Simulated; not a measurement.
# Calculated records

**Convergence of a linear-scaling basis for random alloy of the diamond Si-Ge line, x = 0.25 (64 atoms)**

The cell holds 64 atoms: 48 Si and 16 Ge. Its edges and angles: a = 11.084 Å, b = 11.084 Å, c = 11.084 Å, α = 90.0°, β = 90.0°, γ = 90.0°. It derives from Si (diamond Si-Ge) and Ge, repeated 2×2×2. diamond Si-Ge: 64 atoms, 16 of 64 Si sites given to Ge at random, cell and internal coordinates interpolated linearly between the end members (Vegard's rule); not relaxed, displaced by a Gaussian of 0.02 A. Lattice constants are starting values near those of PBE.

```
method                                           : Kohn-Sham DFT, PBE, PAW (set soft_2), plane waves (and 3 further levels or steps)
program                                          : unnamed code
settings of one run                              : cutoff 420 eV, 1×1×1 k-mesh, fixed occupations, threads 4, repeats 1×1×1, PAW set soft 2
cost                                             : 12 runs, 25 min in all on 4 threads of Arm Neoverse V2, shared host (the runs of this entry)
notes                                            : One k-point samples the zone, so gaps and level spacings can miss the band edges. The geometry was built by rule, was displaced at random and isn’t relaxed at this level: its force components are 0.36 eV/Å r.m.s. The host structure and its lattice constant were typed by rule, without a check against the phase diagram.
free energy per atom                             : -1550.4670 eV/atom
density                                          : 3.061 g/cm³
pressure                                         : 0.3067 GPa
r.m.s. force component                           : 0.3636 eV/Å
spacing of highest filled and lowest empty level : 0.6453 eV
wall time of the 12 DFT runs                     : 25 min
```

Against plane waves at 750 eV, the forces differ by 0.10 meV/Å (0.028 %) with support functions medium, and by 0.017 meV/Å in the closest run (support functions high). Scf.occupations.method = "tetrahedron" had no effect here: forces stay within 0.002 meV/Å and the energy within 0.002 meV/atom.

[Logs are printed without paths, hosts, clocks, repeated set-up lines and the standing remarks that a program may print on its own settings, such as how far it seeks lower states.]

[Hosts, paths, dates, database ids (printed as entryN), source tags and the programs' standing remarks are cut or masked in the printed files.]
